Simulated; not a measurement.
# Slab bands of 1 layer of Li on Cu(111)

Aim: the slab bands of 1 layer of Li on Cu(111), with their weight on the outer layers.

Method: plane-wave DFT, PBEsol, built-in PAW, in the first sound run; inputs show where later runs differ.

### 1. The structure

The cell holds 9 atoms: 8 Cu and 1 Li. Its edges and angles: a = 2.553 Å, b = 2.553 Å, c = 34.674 Å, α = 90.0°, β = 90.0°, γ = 60.0°. Vacuum lies along c.

### 2. Relaxing the slab

The structure is relaxed first, because levels and dipoles at a surface follow the positions of the outer atoms.

input.yaml

```yaml
crystal:
  lattice:
    - [2.5526554801, 0.0, 0.0]
    - [1.27632774, 2.2106644929, 0.0]
    - [0.0, 0.0, 34.6738757742]
  atoms:
    - { symbol: Cu, position: [0.3333333333, 0.3333333333, 0.2595614075] }
    - { symbol: Cu, position: [0.6666666667, 0.6666666667, 0.3196710556] }
    - { symbol: Cu, position: [0.0, 0.0, 0.3797807038] }
    - { symbol: Cu, position: [0.3333333333, 0.3333333333, 0.4398903519] }
    - { symbol: Cu, position: [0.6666666667, 0.6666666667, 0.5] }
    - { symbol: Cu, position: [0.0, 0.0, 0.5601096481] }
    - { symbol: Cu, position: [0.3333333333, 0.3333333333, 0.6202192962] }
    - { symbol: Cu, position: [0.6666666667, 0.6666666667, 0.6803289444] }
    - { symbol: Li, position: [0.0, 0.0, 0.7404385925] }
kpoints:
  mp_grid: { grid: [18, 18, 1] }
hamiltonian:
  xc: pbesol
scf:
  occupations: { method: fermi_dirac, width: 0.1 }
  convergence: { dr2_threshold: 1.0e-08 }
efield:
  axis: 3
  dipole_correction: true
  ramp_position: 0.97
  ramp_width: 0.06
relax:
  f_tol: 0.01
  max_steps: 60
  constraints: [{ sites: [2, 3, 4, 5] }]
output:
  write_potential: true
  write_density: true
  volumetric_format: npy
```

The run is started by

```sh
$ dft run input.yaml --threads 4 --pin off --max-ram 12288MiB --backend cpu --events-out ev --progress --plain --runs-dir out
```

Numbers of over 12 decimals in the logs are rounded to 6 here.

Output:

```text
Engine: dft, aarch64-unknown-linux-gnu
Pseudopotentials: kind: paw
Pseudopotential: Cu, paw, valence charge 19, recommended cutoff 420 eV (normal), Cu.paw
Pseudopotential: Li, paw, valence charge 3, recommended cutoff 420 eV (normal), Li.paw
Functional definition: PBEsol
  exchange = pbesol_x
  correlation = pbesol_c
Crystal: 9 atoms, lattice volume = 195.667 Å³
Basis set: ecut = 420 eV, 3901 PW (Γ), exchange–correlation on 36×36×480 points (8 copies of the dense FFT grid, shifted against one another)
Bands: 93, of which v1, the nominal top of the filled ones, is band 78 counted from 1 (77 counted from 0)
Symmetry: 6 space group operations
Space group: P3m1 (ITA 156), of the structure as read, at distance tolerance 5.8e-5 Å
k-points: 37 of 324 (time reversal used)
Non-local potential: Cu, projectors of the file, l = 0: 3, l = 1: 2, l = 2: 3, l = 3: 1
Non-local potential: Li, projectors of the file, l = 0: 3, l = 1: 2, l = 2: 1
PAW form: soft (Blöchl's): semilocal exchange-correlation on the pseudo side does not see the compensation charge
PAW frozen core: Cu, regenerated for the run's functional, and the local potential with it (the file was generated under x = pbe(κ = 0.804, μ = 0.219515), c = pbe(β = 0.066725))
PAW one-centre angular grid: Cu, 590 points (default); XC on 64 Gauss nodes
PAW one-centre angular grid: Li, 110 points (default); XC on 64 Gauss nodes
Initial density: superposition of atomic densities (neutral atoms: chi_scale 0, normalization atom), corrected by the library's trained network
Initial wavefunctions: pseudopotential atomic-orbital guess
Functional: x = pbesol(κ = 0.804, μ = 0.123457), c = pbesol(β = 0.046)
SCF iter   1: F=—  HF=-52912.206472 eV  |F-HF|=—  |Δ(HF+E_count)|=         —  Δρ=1.54e-2  dr2=4.30e-1  ethr=1.77e-3  p=0.027 e·Å  D=2.53e-2 V/Å  ΔV_dip=-0.88 eV  dr2_dipole=3.56e-2  V_vac-E_F(+/−)=3.90/4.78 eV  ⟨swp⟩=7.3  Hψ=13671  notcnv=0  defer=109
efield: sawtooth ramp at fractional position 0.9700 (set: `efield.ramp_position`, or a place that a band, a saddle search or an elastic batch's reference lends), width 0.0600; the density the first Hamiltonian is built on has a dipole p = 0.027 e·Å; the dipole correction subtracts the counter field D = 2.53e-2 V/Å, which shifts the + side's vacuum level by -0.88 eV against the − side's; the planar-averaged density in the ramp window peaks in size at 4.1e-5 e/Å³
preconditioner: auto → LDOS  [metal: Δε(μ)=0.002 eV  Ē_g=8.375 eV  σ=0.100 eV  W_gap=0.01  n_scr=28 (ndim 8)  ℏωp=25.0 eV  f_vac=0.449  D(μ)=3.28/eV (n_scr^D=18)  β→1.0]
SCF iter   2: F=—  HF=-52912.665477 eV  |F-HF|=—  |Δ(HF+E_count)|=   4.59e-1  Δρ=4.30e-2  dr2=1.97e0  ethr=2.78e-4  p=0.031 e·Å  D=2.87e-2 V/Å  ΔV_dip=-1.00 eV  dr2_dipole=1.20e-2  V_vac-E_F(+/−)=4.05/5.05 eV  ⟨swp⟩=3.0  Hψ=7766  notcnv=0  defer=169  recentre
SCF iter   3: F=—  HF=-52912.156043 eV  |F-HF|=—  |Δ(HF+E_count)|=   5.09e-1  Δρ=3.57e-3  dr2=3.17e-2  ethr=2.78e-4  p=0.027 e·Å  D=2.52e-2 V/Å  ΔV_dip=-0.87 eV  dr2_dipole=6.50e-5  V_vac-E_F(+/−)=4.00/4.88 eV  ⟨swp⟩=2.9  Hψ=7028  notcnv=0  defer=165
SCF iter   4: F=—  HF=-52912.151800 eV  |F-HF|=—  |Δ(HF+E_count)|=   4.24e-3  Δρ=1.23e-3  dr2=4.21e-3  ethr=2.05e-5  p=0.026 e·Å  D=2.44e-2 V/Å  ΔV_dip=-0.84 eV  dr2_dipole=1.36e-6  V_vac-E_F(+/−)=4.06/4.91 eV  ⟨swp⟩=2.2  Hψ=5275  notcnv=0  defer=165
SCF iter   5: F=—  HF=-52912.151637 eV  |F-HF|=—  |Δ(HF+E_count)|=   1.64e-4  Δρ=6.94e-4  dr2=1.50e-3  ethr=2.71e-6  p=0.026 e·Å  D=2.39e-2 V/Å  ΔV_dip=-0.83 eV  dr2_dipole=6.13e-4  V_vac-E_F(+/−)=4.09/4.91 eV  ⟨swp⟩=2.0  Hψ=4727  notcnv=0  defer=165
SCF iter   6: F=—  HF=-52912.151603 eV  |F-HF|=—  |Δ(HF+E_count)|=   3.37e-5  Δρ=2.72e-4  dr2=2.63e-4  ethr=9.67e-7  p=0.025 e·Å  D=2.35e-2 V/Å  ΔV_dip=-0.81 eV  dr2_dipole=9.41e-5  V_vac-E_F(+/−)=4.11/4.92 eV  ⟨swp⟩=1.6  Hψ=3744  notcnv=0  defer=165
SCF iter   7: F=—  HF=-52912.151606 eV  |F-HF|=—  |Δ(HF+E_count)|=   3.50e-6  Δρ=8.38e-5  dr2=2.98e-5  ethr=1.70e-7  p=0.025 e·Å  D=2.31e-2 V/Å  ΔV_dip=-0.80 eV  dr2_dipole=7.63e-7  V_vac-E_F(+/−)=4.13/4.92 eV  ⟨swp⟩=2.0  Hψ=4486  notcnv=0  defer=165
SCF iter   8: F=—  HF=-52912.151611 eV  |F-HF|=—  |Δ(HF+E_count)|=   4.50e-6  Δρ=9.41e-5  dr2=2.21e-5  ethr=1.92e-8  p=0.025 e·Å  D=2.28e-2 V/Å  ΔV_dip=-0.79 eV  dr2_dipole=4.09e-6  V_vac-E_F(+/−)=4.14/4.93 eV  ⟨swp⟩=2.1  Hψ=5008  notcnv=0  defer=165
SCF iter   9: F=—  HF=-52912.151627 eV  |F-HF|=—  |Δ(HF+E_count)|=   1.60e-5  Δρ=6.54e-5  dr2=8.02e-6  ethr=1.43e-8  p=0.024 e·Å  D=2.26e-2 V/Å  ΔV_dip=-0.78 eV  dr2_dipole=4.58e-7  V_vac-E_F(+/−)=4.14/4.93 eV  ⟨swp⟩=2.4  Hψ=4518  notcnv=0  defer=165
SCF iter  10: F=—  HF=-52912.151577 eV  |F-HF|=—  |Δ(HF+E_count)|=   4.99e-5  Δρ=2.58e-5  dr2=2.18e-6  ethr=5.17e-9  p=0.024 e·Å  D=2.26e-2 V/Å  ΔV_dip=-0.78 eV  dr2_dipole=6.84e-7  V_vac-E_F(+/−)=4.15/4.93 eV  ⟨swp⟩=2.0  Hψ=4855  notcnv=0  defer=165
SCF iter  11: F=—  HF=-52912.151577 eV  |F-HF|=—  |Δ(HF+E_count)|=   2.75e-8  Δρ=8.30e-6  dr2=1.88e-7  ethr=1.40e-9  p=0.024 e·Å  D=2.25e-2 V/Å  ΔV_dip=-0.78 eV  dr2_dipole=3.11e-8  V_vac-E_F(+/−)=4.15/4.93 eV  ⟨swp⟩=2.0  Hψ=4478  notcnv=0  defer=165
SCF iter  12: F=—  HF=-52912.151577 eV  |F-HF|=—  |Δ(HF+E_count)|=   8.11e-8  Δρ=3.12e-6  dr2=3.40e-8  ethr=1.22e-10  p=0.024 e·Å  D=2.25e-2 V/Å  ΔV_dip=-0.78 eV  dr2_dipole=4.05e-9  V_vac-E_F(+/−)=4.15/4.93 eV  ⟨swp⟩=2.1  Hψ=4706  notcnv=0  defer=165
SCF iter  13: F=—  HF=-52912.151577 eV  |F-HF|=—  |Δ(HF+E_count)|=   5.59e-8  Δρ=1.90e-6  dr2=1.25e-8  ethr=6.45e-12  p=0.024 e·Å  D=2.25e-2 V/Å  ΔV_dip=-0.78 eV  dr2_dipole=9.74e-10  V_vac-E_F(+/−)=4.15/4.93 eV  ⟨swp⟩=9.3  Hψ=23240  notcnv=0
SCF iter  14: F=-52912.151577 eV  HF=-52912.151577 eV  |F-HF|=5.01e-9  |Δ(HF+E_count)|=   2.05e-8  Δρ=1.25e-6  dr2=4.64e-9  ethr=6.45e-12  p=0.024 e·Å  D=2.25e-2 V/Å  ΔV_dip=-0.78 eV  dr2_dipole=1.54e-10  V_vac-E_F(+/−)=4.15/4.93 eV  ⟨swp⟩=8.4  Hψ=20613  notcnv=0
SCF 1 converged in 14 iterations: F = -52912.151577 eV  dr2 = 4.64e-9
  greatest PAW one-centre occupation: 1.000 electrons in one spin orbital (limit 2), on the Cu atom at site 0 (counted from 0), in its partial waves of l = 0
relax step   1: F+E_penalty+E_count = -52912.15157706 eV  Δ(F+E_penalty+E_count) = +0.000e0 eV  max|allowed force component| = 2.850e-1 eV/Å  Δτ_max = 0.0000 Å  (14 SCF iters, accepted)
Initial density: handed on by an earlier stage of this run
Initial wavefunctions: those handed on with the density
iter 1 solved again at ethr=3.35e-5 eV; its pass at ethr=3.10e-3 eV (dr2=5.19e-2 eV) is discarded
[...]
SCF iter  13: F=-52912.178892 eV  HF=-52912.178892 eV  |F-HF|=9.60e-9  |Δ(HF+E_count)|=   5.69e-9  Δρ=8.71e-7  dr2=1.89e-9  ethr=6.45e-12  p=0.024 e·Å  D=2.19e-2 V/Å  ΔV_dip=-0.76 eV  dr2_dipole=2.30e-10  V_vac-E_F(+/−)=4.13/4.89 eV  ⟨swp⟩=9.2  Hψ=22716  notcnv=0
SCF 3 converged in 13 iterations: F = -52912.178892 eV  dr2 = 1.89e-9
relax step   3: F+E_penalty+E_count = -52912.17889247 eV  Δ(F+E_penalty+E_count) = -9.116e-3 eV  max|allowed force component| = 1.598e-2 eV/Å  Δτ_max = 0.0788 Å  (13 SCF iters, accepted)
SCF iter   1: F=—  HF=-52912.179103 eV  |F-HF|=—  |Δ(HF+E_count)|=         —  Δρ=4.45e-4  dr2=3.49e-4  ethr=3.25e-6  p=0.024 e·Å  D=2.19e-2 V/Å  ΔV_dip=-0.76 eV  dr2_dipole=7.08e-6  V_vac-E_F(+/−)=4.13/4.89 eV  ⟨swp⟩=2.9  Hψ=6362  notcnv=0  defer=177
efield: sawtooth ramp at fractional position 0.9700 (set: `efield.ramp_position`, or a place that a band, a saddle search or an elastic batch's reference lends), width 0.0600; the density the first Hamiltonian is built on has a dipole p = 0.024 e·Å; the dipole correction subtracts the counter field D = 2.19e-2 V/Å, which shifts the + side's vacuum level by -0.76 eV against the − side's; the planar-averaged density in the ramp window peaks in size at 6.2e-6 e/Å³
preconditioner: auto → LDOS  [metal: Δε(μ)=0.019 eV  Ē_g=8.599 eV  σ=0.100 eV  W_gap=0.05  n_scr=28 (ndim 8)  ℏωp=25.0 eV  f_vac=0.455  D(μ)=3.05/eV (n_scr^D=18)  β→1.0]
SCF iter   2: F=—  HF=-52912.179050 eV  |F-HF|=—  |Δ(HF+E_count)|=   5.32e-5  Δρ=3.68e-4  dr2=3.16e-4  ethr=2.25e-7  p=0.023 e·Å  D=2.17e-2 V/Å  ΔV_dip=-0.75 eV  dr2_dipole=4.88e-6  V_vac-E_F(+/−)=4.14/4.89 eV  ⟨swp⟩=2.3  Hψ=6462  notcnv=0  defer=177
SCF iter   3: F=—  HF=-52912.179077 eV  |F-HF|=—  |Δ(HF+E_count)|=   2.67e-5  Δρ=5.05e-4  dr2=3.24e-4  ethr=2.04e-7  p=0.024 e·Å  D=2.20e-2 V/Å  ΔV_dip=-0.76 eV  dr2_dipole=1.42e-5  V_vac-E_F(+/−)=4.13/4.90 eV  ⟨swp⟩=2.2  Hψ=6014  notcnv=0  defer=177
SCF iter   4: F=—  HF=-52912.179026 eV  |F-HF|=—  |Δ(HF+E_count)|=   5.09e-5  Δρ=1.39e-4  dr2=2.71e-5  ethr=2.04e-7  p=0.024 e·Å  D=2.20e-2 V/Å  ΔV_dip=-0.76 eV  dr2_dipole=8.17e-7  V_vac-E_F(+/−)=4.13/4.90 eV  ⟨swp⟩=2.0  Hψ=4414  notcnv=0  defer=177
SCF iter   5: F=—  HF=-52912.178998 eV  |F-HF|=—  |Δ(HF+E_count)|=   2.82e-5  Δρ=7.70e-5  dr2=6.92e-6  ethr=1.75e-8  p=0.024 e·Å  D=2.19e-2 V/Å  ΔV_dip=-0.76 eV  dr2_dipole=2.09e-7  V_vac-E_F(+/−)=4.13/4.89 eV  ⟨swp⟩=2.0  Hψ=4870  notcnv=0  defer=177
SCF iter   6: F=—  HF=-52912.178951 eV  |F-HF|=—  |Δ(HF+E_count)|=   4.66e-5  Δρ=1.59e-5  dr2=3.61e-7  ethr=4.46e-9  p=0.024 e·Å  D=2.19e-2 V/Å  ΔV_dip=-0.76 eV  dr2_dipole=1.60e-8  V_vac-E_F(+/−)=4.13/4.89 eV  ⟨swp⟩=2.0  Hψ=5499  notcnv=0  defer=177
SCF iter   7: F=—  HF=-52912.178951 eV  |F-HF|=—  |Δ(HF+E_count)|=   4.42e-8  Δρ=2.45e-6  dr2=4.81e-8  ethr=2.33e-10  p=0.024 e·Å  D=2.19e-2 V/Å  ΔV_dip=-0.76 eV  dr2_dipole=3.50e-8  V_vac-E_F(+/−)=4.13/4.89 eV  ⟨swp⟩=2.1  Hψ=5134  notcnv=0  defer=177
SCF iter   8: F=—  HF=-52912.178951 eV  |F-HF|=—  |Δ(HF+E_count)|=   8.52e-8  Δρ=5.28e-6  dr2=6.54e-8  ethr=3.10e-11  p=0.024 e·Å  D=2.19e-2 V/Å  ΔV_dip=-0.76 eV  dr2_dipole=2.89e-8  V_vac-E_F(+/−)=4.13/4.89 eV  ⟨swp⟩=2.0  Hψ=5692  notcnv=0  defer=177
SCF iter   9: F=—  HF=-52912.178951 eV  |F-HF|=—  |Δ(HF+E_count)|=   8.46e-9  Δρ=2.23e-6  dr2=1.48e-8  ethr=3.10e-11  p=0.024 e·Å  D=2.19e-2 V/Å  ΔV_dip=-0.76 eV  dr2_dipole=6.70e-9  V_vac-E_F(+/−)=4.13/4.89 eV  ⟨swp⟩=2.1  Hψ=4607  notcnv=0  defer=177
SCF iter  10: F=-52912.178951 eV  HF=-52912.178951 eV  |F-HF|=8.20e-9  |Δ(HF+E_count)|=   4.35e-9  Δρ=5.27e-7  dr2=6.46e-10  ethr=6.45e-12  p=0.024 e·Å  D=2.19e-2 V/Å  ΔV_dip=-0.76 eV  dr2_dipole=5.33e-11  V_vac-E_F(+/−)=4.13/4.89 eV  ⟨swp⟩=8.9  Hψ=21617  notcnv=0
SCF 4 converged in 10 iterations: F = -52912.178951 eV  dr2 = 6.46e-10
relax step   4: F+E_penalty+E_count = -52912.17895102 eV  Δ(F+E_penalty+E_count) = -5.854e-5 eV  max|allowed force component| = 2.897e-4 eV/Å  Δτ_max = 0.0058 Å  (10 SCF iters, accepted)
NSCF: frozen V_eff on 37 k-points
the band table was solved once a step of the walk had ended and its energy, with any forces and stress, was formed, with the checks that follow a solve (17177 applications of the Hamiltonian). They found nothing against the state; the energy, forces and stress were not computed again (output.eigenvalues in the input reference)
WARN: The output density's exchange-correlation potential varies sharply where the density is thin. Do not read a vacuum level from v_tot or v_xc, or from such a field of the output density. On a cell that repeats whose density bears no net charge and no dipole along the vacuum's axis use v_es (v_loc + v_h of the components); under efield.dipole_correction with no amplitude use v_es + v_field, which holds any externa [...]
SCF converged after 10 iterations
Free energy (F): -52912.178951 eV
Harris-Foulkes:  -52912.178951 eV  (|F-HF|=8.20e-9)
Internal energy: -52912.079677 eV  (E = F + TS)
E sigma→0 (E₀):  -52912.129314 eV
Entropy (-TS):   -0.099274 eV (-11.030 meV/atom)
Fermi energy:    6.233708 eV
Dipole field:    D = 0.021914 V/Å  (p = 0.023697 e·Å, saw-weighted, corrected)
Work function:   Φ+ = 4.1341 eV   Φ− = 4.8940 eV
Levels:          The Fermi level and band energies are counted from a zero that moves with the ramp; work functions are not
--- Per-component energies (eV) ---
  E_band       = -4541.354758
  E_kinetic    = 2424.292381
  E_local      = -623855.187702  (includes V_loc(G=0)·N_el)
  E_nonlocal   = 3099.417547
  E_hartree    = 309165.246369
  E_xc         = -722.199959
  E_vxc        = -936.048464  (∫ρ·V_xc dr)
  E_paw        = -13030.386986  (= ΣΔE_a)
  E_vpaw       = -3607.236558  (= ΣTr[D̂ρ^β])
  E_aug_tail   = 0.002012  (compensation charges beyond the density's cutoff)
  E_efield     = 0.000260  (sawtooth field / dipole correction)
  E_vefield    = 2.912120  (∫n·V_field dr)
  E_ewald      = 270005.086783
  E_core_change = 1.649618  (= ΣΔE_core)
  E_smearing   = -0.099274  (= −TS)
  E_closure    = 0.000000  (closes the sum)
  Σ components = -52912.178951   (vs F -52912.178951, Δ=0.00e0)
--- Forces (eV/Å), atoms counted from 1 ---
  atom   1  Cu     0.00000000    -0.00000000     0.00028966
  atom   2  Cu     0.00000000    -0.00000000     0.00017408
  atom   3  Cu     0.00000000    -0.00000000     0.20996703
  atom   4  Cu    -0.00000000     0.00000000     0.00230599
  atom   5  Cu    -0.00000000     0.00000000    -0.01136296
  atom   6  Cu    -0.00000000     0.00000000    -0.20141683
  atom   7  Cu     0.00000000     0.00000000    -0.00016937
  atom   8  Cu    -0.00000000    -0.00000000     0.00028396
  atom   9  Li    -0.00000000     0.00000000    -0.00007154
  max |Σ_I F_I| component: 2.51e-8 eV/Å
--- Band table (eV; the first three rows and the last of 37) ---
  k-point 0: bands = [... 74 lower, 4.3926, 4.3926, 4.4766, 4.5433, 4.5433, 4.6452, 4.6452, 5.5268, ... 11 higher]
  k-point 1: bands = [... 74 lower, 4.3052, 4.3954, 4.4599, 4.5461, 4.6170, 4.6474, 5.0121, 5.7032, ... 11 higher]
  k-point 2: bands = [... 74 lower, 4.2927, 4.4025, 4.5534, 4.5663, 4.6536, 4.9633, 5.4847, 6.1766, ... 11 higher]
  k-point 36: bands = [... 74 lower, 9.1070, 9.4672, 9.4679, 9.4900, 9.6085, 9.6172, 9.6678, 9.8733, ... 11 higher]
--- Relaxed structure (4 steps of the walk, 4 accepted, 0 SCFs on fresh bases) ---
  F+E_penalty+E_count = -52912.17895102 eV   max|allowed force component| = 2.897e-4 eV/Å
  atoms:
    - { symbol: Cu, position: [0.333333, 0.333333, 0.263226] }
    - { symbol: Cu, position: [0.666667, 0.666667, 0.321305] }
    - { symbol: Cu, position: [0.0, 0.0, 0.379781] }
    - { symbol: Cu, position: [0.333333, 0.333333, 0.4398903519] }
    - { symbol: Cu, position: [0.666667, 0.666667, 0.5] }
    - { symbol: Cu, position: [0.0, 0.0, 0.560110] }
    - { symbol: Cu, position: [0.333333, 0.333333, 0.618713] }
    - { symbol: Cu, position: [0.666667, 0.666667, 0.677837] }
    - { symbol: Li, position: [-3.174274373652693e-18, 1.5871371868263685e-18, 0.737281] }
```

It took 1.8 min on 4 threads of Arm Neoverse V1, shared host; peak memory 0.94 GiB; 7 min of CPU time.

Relaxation path:

```csv
step,energy less that of the first step (eV),largest force component (eV/Å)
1,0.0000,0.2850
2,-0.0182,0.1777
3,-0.0273,0.0160
4,-0.0274,0.0003
```

The run keeps the 6 symmetry operations that it works with, so distortions that break them were not tested.

The atoms that moved most (Å):

| atom | dx | dy | dz | length |
| --- | --- | --- | --- | --- |
| Cu1 | 0.000 | 0.000 | 0.127 | 0.127 |
| Li9 | 0.000 | 0.000 | -0.109 | 0.109 |
| Cu8 | 0.000 | 0.000 | -0.086 | 0.086 |
| Cu2 | 0.000 | 0.000 | 0.057 | 0.057 |
| Cu7 | 0.000 | 0.000 | -0.052 | 0.052 |

Final coordinates:

```cif
data_structure
_symmetry_space_group_name_H-M 'P 1'
_symmetry_Int_Tables_number 1
_cell_length_a 2.5527
_cell_length_b 2.5527
_cell_length_c 34.6739
_cell_angle_alpha 90.000
_cell_angle_beta 90.000
_cell_angle_gamma 60.000
_cell_volume 195.67
loop_
_atom_site_label
_atom_site_type_symbol
_atom_site_fract_x
_atom_site_fract_y
_atom_site_fract_z
_atom_site_occupancy
Cu1 Cu 0.33333 0.33333 0.26323 1
Cu2 Cu 0.66667 0.66667 0.32131 1
Cu3 Cu 0.00000 0.00000 0.37978 1
Cu4 Cu 0.33333 0.33333 0.43989 1
Cu5 Cu 0.66667 0.66667 0.50000 1
Cu6 Cu 0.00000 0.00000 0.56011 1
Cu7 Cu 0.33333 0.33333 0.61871 1
Cu8 Cu 0.66667 0.66667 0.67784 1
Li9 Li 0.00000 0.00000 0.73728 1
```

This step gave:

```yaml
energy_at_zero_smearing: -52912.1293 eV
work_function_upper_face: 4.134 eV
work_function_lower_face: 4.894 eV
dipole_along_the_normal: 0.02370 e·Å
step_between_the_vacuum_levels: -0.7598 eV
```

The relaxation took 4 steps and lowered the energy by 0.027 eV; the largest force on the free atoms ends at 2.9e-4 eV/Å.

The work function of the upper face is 4.13 eV.

(Part 1 of 3 ends here.)

[Logs are printed without paths, hosts, clocks, repeated set-up lines and the standing remarks that a program may print on its own settings, such as how far it seeks lower states.]

[Hosts, paths, dates, database ids (printed as entryN), source tags and the programs' standing remarks are cut or masked in the printed files.]

[Maps of the electrostatic potential energy from the program leave out the sawtooth potential of an applied field or a dipole correction, so their vacuum need not be flat; planar profiles and work functions include it.]
